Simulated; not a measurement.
# A AlN/MgO heterostructure: alignment and tunnelling, part 3 of 3

Aim: the band alignment of AlN/MgO and what a thin layer of the second crystal passes. The lead is AlN rock salt(001) and the layer set into it MgO rock salt(001), on a common net of side 2.942 Å (+2.2 % and -2.1 % against typed lattice constants near PBE's). Layer spacings come from each crystal relaxed along the normal on that net, and the joins take the mean spacing. The first steps treat the bulk crystals alone. r2SCAN has lattice constants of its own, so the true strain differs.

r2SCAN DFT, plane waves, PAW files (the session's first sound run).

So far. Step 12 (Band offsets): The valence offset is -2.80 eV. Inside the windows the averaged potential varies by 6.0e-4 eV at most, within the program's limit of 0.03 eV. By hand: the valence edge lies +6.584 eV from the mean potential in the first crystal and +4.945 eV in the second, and the means differ by -1.163 eV across the join, so the offset is (+4.945) − (+6.584) + (-1.163) = -2.802 eV. Step 14 (Relaxation): The largest force component on a free atom ends at 0.0097 eV/Å.

**15. T(E) with relaxed joins, stack AlN 9 / MgO 2, barrier thickness 4.16 Å**

This step: r2SCAN DFT, plane waves, PAW files; ballistic transmission by layer matching, the first crystal as both leads.

T(E) again on the relaxed positions.

The input, input.yaml:

```yaml
crystal:
  lattice:
    - [2.942, 0.0, 0.0]
    - [0.0, 2.942, 0.0]
    - [1.471, 1.471, 22.011075405]
  atoms:
    - { symbol: "N", position: [-0.0001719812, -0.0001719812, 0.0003437845] }
    - { symbol: Al, position: [0.4997379516, 0.4997379516, 0.0005240175] }
    - { symbol: "N", position: [0.4551267897, 0.4551267897, 0.0897464206] }
    - { symbol: Al, position: [-0.0448732103, -0.0448732103, 0.0897464206] }
    - { symbol: "N", position: [-0.0897464207, -0.0897464207, 0.1794928413] }
    - { symbol: Al, position: [0.4102535793, 0.4102535793, 0.1794928413] }
    - { symbol: "N", position: [0.365380369, 0.365380369, 0.2692392619] }
    - { symbol: Al, position: [-0.134619631, -0.134619631, 0.2692392619] }
    - { symbol: "N", position: [-0.1794928413, -0.1794928413, 0.3589856826] }
    - { symbol: Al, position: [0.3205071587, 0.3205071587, 0.3589856826] }
    - { symbol: "N", position: [0.2756339484, 0.2756339484, 0.4487321032] }
    - { symbol: Al, position: [-0.2243660516, -0.2243660516, 0.4487321032] }
    - { symbol: "N", position: [-0.2692392619, -0.2692392619, 0.5384785238] }
    - { symbol: Al, position: [0.2307607381, 0.2307607381, 0.5384785238] }
    - { symbol: "N", position: [0.1858875277, 0.1858875277, 0.6282249445] }
    - { symbol: Al, position: [-0.3141124723, -0.3141124723, 0.6282249445] }
    - { symbol: "N", position: [-0.3588137013, -0.3588137013, 0.7176275806] }
    - { symbol: Al, position: [0.1412763658, 0.1412763658, 0.7174473476] }
    - { symbol: O, position: [0.0945865456, 0.0945865456, 0.8108270195] }
    - { symbol: Mg, position: [-0.4056768726, -0.4056768726, 0.8113537182] }
    - { symbol: O, position: [-0.4535722282, -0.4535722282, 0.9071443456] }
    - { symbol: Mg, position: [0.04669119, 0.04669119, 0.9066176469] }
kpoints:
  mp_grid: { grid: [8, 8, 1] }
scf:
  occupations: { method: fixed }
  max_iter: 120
hamiltonian:
  xc: r2scan
output:
  eigenvalues: true
  transmission:
    leads: [[8, 10]]
    kpoints: [[0.0, 0.0]]
    e_range: [-1.5, 6.8]
    de: 0.1
  write_potential: true
  write_density: true
  volumetric_format: npy
```

Command:

```console
$ dft run input.yaml --threads 4 --pin off --max-ram 8192MiB --backend cpu --events-out ev --progress --plain --runs-dir out
```

Run time: 12 s. Hardware: 4 threads of Arm Neoverse V2, shared host; peak memory 1.2 GiB.

This step gave:

- gap on the k-mesh: 4.604 eV

One spin. The transmission, mean over the listed wavevectors by energy, zero at the highest filled level on the SCF mesh:

| energy (eV) | transmission, mean over the listed wavevectors |
| --- | --- |
| -1.50 | 0.326 |
| -1.30 | 0.281 |
| -1.10 | 0.231 |
| -0.80 | 0.148 |
| -0.60 | 0.0892 |
| -0.40 | 0.0290 |
| -0.20 | 0.00316 |
| 0.00 | 0.00110 |
| 0.10 | 0 |
| 0.30 | 0 |
| 0.50 | 0 |
| 0.70 | 0 |
| 1.00 | 0 |
| 1.20 | 0 |
| 1.40 | 0 |
| 1.60 | 0 |
| 1.90 | 0 |
| 2.10 | 0 |
| 2.30 | 0 |
| 2.50 | 0 |
| 2.80 | 0 |
| 3.00 | 0 |
| 3.20 | 0 |
| 3.40 | 0 |
| 3.70 | 0 |
| 3.90 | 0 |
| 4.10 | 0 |
| 4.30 | 0 |
| 4.60 | 0 |
| 4.80 | 0 |
| 5.00 | 0.00312 |
| 5.20 | 0.0104 |
| 5.50 | 0.0461 |
| 5.70 | 0.168 |
| 5.90 | 0.901 |
| 6.10 | 0.975 |
| 6.40 | 1.02 |
| 6.60 | 1.05 |
| 6.80 | 1.09 |

At the listed wavevectors the lead's channels close after +0.00 eV and open again at +4.90 eV (grid energies). At +5.10 eV, 0.2 eV over the upper of these grid energies, the mean transmission is 0.0061, and at -0.20 eV it is 0.0032. In the worse lead the potential repeats within 0.1 meV, which the program lets pass.

**16. A repeat with changed settings**

This step: r2SCAN DFT, plane waves, PAW files; ballistic transmission by layer matching, the first crystal as both leads; changed: output.transmission.e_range = [-5, 2], output.transmission.de = 0.1.

System of this step: AlN (9) / MgO (1). The cell holds 20 atoms: 9 N, 9 Al, 1 O and 1 Mg. Its edges and angles: a = 2.942 Å, b = 2.942 Å, c = 19.895 Å, α = 90.0°, β = 90.0°, γ = 90.0°. Regions: 0: AlN, 18 atoms (9 N and 9 Al); 1: MgO, 2 atoms (1 O and 1 Mg). The structure's axis is c.

This run repeats an earlier one, its twin (the barrier run, AlN 9 / MgO 1), with one setting changed (output.transmission.e_range; files written aside). It is meant to test what the energy window and step decide. Where the input is shown as a difference, that is against the step before, not the twin.

The input, input.yaml:

```yaml
crystal:
  lattice:
    - [2.942, 0.0, 0.0]
    - [0.0, 2.942, 0.0]
    - [0.0, 0.0, 19.8949062468]
  atoms:
    - { symbol: "N", position: [0.0, 0.0, 0.0] }
    - { symbol: Al, position: [0.5, 0.5, 0.0] }
    - { symbol: "N", position: [0.5, 0.5, 0.0992925127] }
    - { symbol: Al, position: [0.0, 0.0, 0.0992925127] }
    - { symbol: "N", position: [0.0, 0.0, 0.1985850255] }
    - { symbol: Al, position: [0.5, 0.5, 0.1985850255] }
    - { symbol: "N", position: [0.5, 0.5, 0.2978775382] }
    - { symbol: Al, position: [0.0, 0.0, 0.2978775382] }
    - { symbol: "N", position: [0.0, 0.0, 0.397170051] }
    - { symbol: Al, position: [0.5, 0.5, 0.397170051] }
    - { symbol: "N", position: [0.5, 0.5, 0.4964625637] }
    - { symbol: Al, position: [0.0, 0.0, 0.4964625637] }
    - { symbol: "N", position: [0.0, 0.0, 0.5957550765] }
    - { symbol: Al, position: [0.5, 0.5, 0.5957550765] }
    - { symbol: "N", position: [0.5, 0.5, 0.6950475892] }
    - { symbol: Al, position: [0.0, 0.0, 0.6950475892] }
    - { symbol: "N", position: [0.0, 0.0, 0.794340102] }
    - { symbol: Al, position: [0.5, 0.5, 0.794340102] }
    - { symbol: O, position: [0.5, 0.5, 0.897170051] }
    - { symbol: Mg, position: [0.0, 0.0, 0.897170051] }
kpoints:
  mp_grid: { grid: [8, 8, 1] }
scf:
  occupations: { method: fixed }
  max_iter: 120
hamiltonian:
  xc: r2scan
output:
  eigenvalues: true
  transmission:
    leads: [[8, 10]]
    kpoints: [[0.0, 0.0]]
    e_range: [-5, 2]
    de: 0.1
  write_potential: true
  write_density: true
  volumetric_format: npy
```

Run time: 7.3 s. Hardware: 4 threads; peak memory 1 GiB.

Numbers from this step:

```
free energy       : -10850.8807 eV
gap on the k-mesh : 4.719 eV
```

One spin. Transmission, mean over the listed wavevectors against energy, zero at the highest filled level on the SCF mesh:

| energy (eV) | transmission, mean over the listed wavevectors |
| --- | --- |
| -5.00 | 0.677 |
| -4.80 | 0.682 |
| -4.60 | 0.689 |
| -4.40 | 0.698 |
| -4.20 | 0.709 |
| -4.10 | 0.714 |
| -3.90 | 0.726 |
| -3.70 | 0.738 |
| -3.50 | 0.750 |
| -3.30 | 0.762 |
| -3.10 | 0.773 |
| -2.90 | 0.940 |
| -2.70 | 1.04 |
| -2.50 | 1.09 |
| -2.40 | 1.11 |
| -2.20 | 1.13 |
| -2.10 | 1.13 |
| -2.00 | 1.13 |
| -1.80 | 1.12 |
| -1.60 | 1.09 |
| -1.40 | 1.05 |
| -1.20 | 0.997 |
| -1.00 | 0.918 |
| -0.80 | 0.802 |
| -0.60 | 0.624 |
| -0.50 | 0.495 |
| -0.30 | 0.136 |
| -0.10 | 0.0753 |
| 0.00 | 0.0383 |
| 0.10 | 0 |
| 0.30 | 0 |
| 0.50 | 0 |
| 0.70 | 0 |
| 0.90 | 0 |
| 1.10 | 0 |
| 1.20 | 0 |
| 1.40 | 0 |
| 1.60 | 0 |
| 1.80 | 0 |
| 2.00 | 0 |

The mean transmission between -1.50 and +2.00 eV is 0.284 against 0.284 in the twin: no change within 1 %.

**17. The same cell, other settings**

This step: r2SCAN DFT, plane waves, PAW files; ballistic transmission by layer matching, the first crystal as both leads; changed: scf.occupations.method = "cold", scf.occupations.width = 0.001.

This run repeats an earlier one, its twin (the barrier run, AlN 9 / MgO 1), with two settings changed (scf.occupations.method, scf.occupations.width; files written aside). It is meant to test how much rests on the smearing. Where the input is shown as a difference, that is against the step before, not the twin.

Edit input.yaml of step 16 so:

```diff
@@ -29,3 +29,3 @@
 scf:
-  occupations: { method: fixed }
+  occupations: { method: cold, width: 0.001 }
   max_iter: 120
@@ -38,3 +38,3 @@
     kpoints: [[0.0, 0.0]]
-    e_range: [-5, 2]
+    e_range: [-1.5, 6.8]
     de: 0.1
```

Elapsed: 7.5 s, on 4 threads; peak memory 1 GiB.

This step gave:

| Quantity | Value |
| --- | --- |
| Fermi energy | 12.96 eV |

One spin. Table of transmission, mean over the listed wavevectors by energy, zero at the Fermi level:

| energy (eV) | transmission, mean over the listed wavevectors |
| --- | --- |
| -1.5000 | 0 |
| -1.3000 | 0 |
| -1.0000 | 0 |
| -0.8000 | 0 |
| -0.5000 | 0 |
| -0.3000 | 0 |
| 0.0000 | 0 |
| 0.2000 | 0 |
| 0.5000 | 0 |
| 0.7000 | 0 |
| 1.0000 | 0 |
| 1.2000 | 0 |
| 1.5000 | 0 |
| 1.7000 | 0 |
| 2.0000 | 0 |
| 2.2000 | 0 |
| 2.5000 | 0.00925 |
| 2.7000 | 0.999 |
| 3.0000 | 0.101 |
| 3.2000 | 0.0270 |
| 3.5000 | 0.121 |
| 3.7000 | 1.11 |
| 4.0000 | 1.46 |
| 4.2000 | 1.52 |
| 4.4000 | 1.54 |
| 4.5000 | 1.54 |
| 4.7000 | 1.52 |
| 5.0000 | 1.46 |
| 5.2000 | 1.40 |
| 5.5000 | 1.24 |
| 5.7000 | 1.03 |
| 6.0000 | 0.620 |
| 6.2000 | 0.640 |
| 6.5000 | 0.668 |
| 6.7000 | 0.687 |

At the Fermi level the transmission is 0. At the computed energies it stays below 0.01 from -1.50 to 2.5 eV, and perhaps beyond the range computed.

**18. What came out**

```
valence-band offset (barrier less lead)    : -2.80 eV
conduction-band offset (barrier less lead) : -1.76 eV
```

**Reading.** On joins as laid the valence offset is -2.80 eV and the conduction offset -1.76 eV. The gaps are staggered (type II): the layer blocks holes and collects electrons. Relaxing the joins leaves the cell's gap unchanged within 5 meV. The offsets join the lowest edges, whatever their valley, so carriers of one wavevector can meet a higher barrier. r2SCAN still narrows gaps, if less than LDA and GGA do, and that error enters the offsets. The transmission is the mean over the listed wavevectors alone, without spin-orbit coupling.

[Logs are printed without paths, hosts, clocks, repeated set-up lines and the standing remarks that a program may print on its own settings, such as how far it seeks lower states.]

[Hosts, paths, dates, database ids (printed as entryN), source tags and the programs' standing remarks are cut or masked in the printed files.]
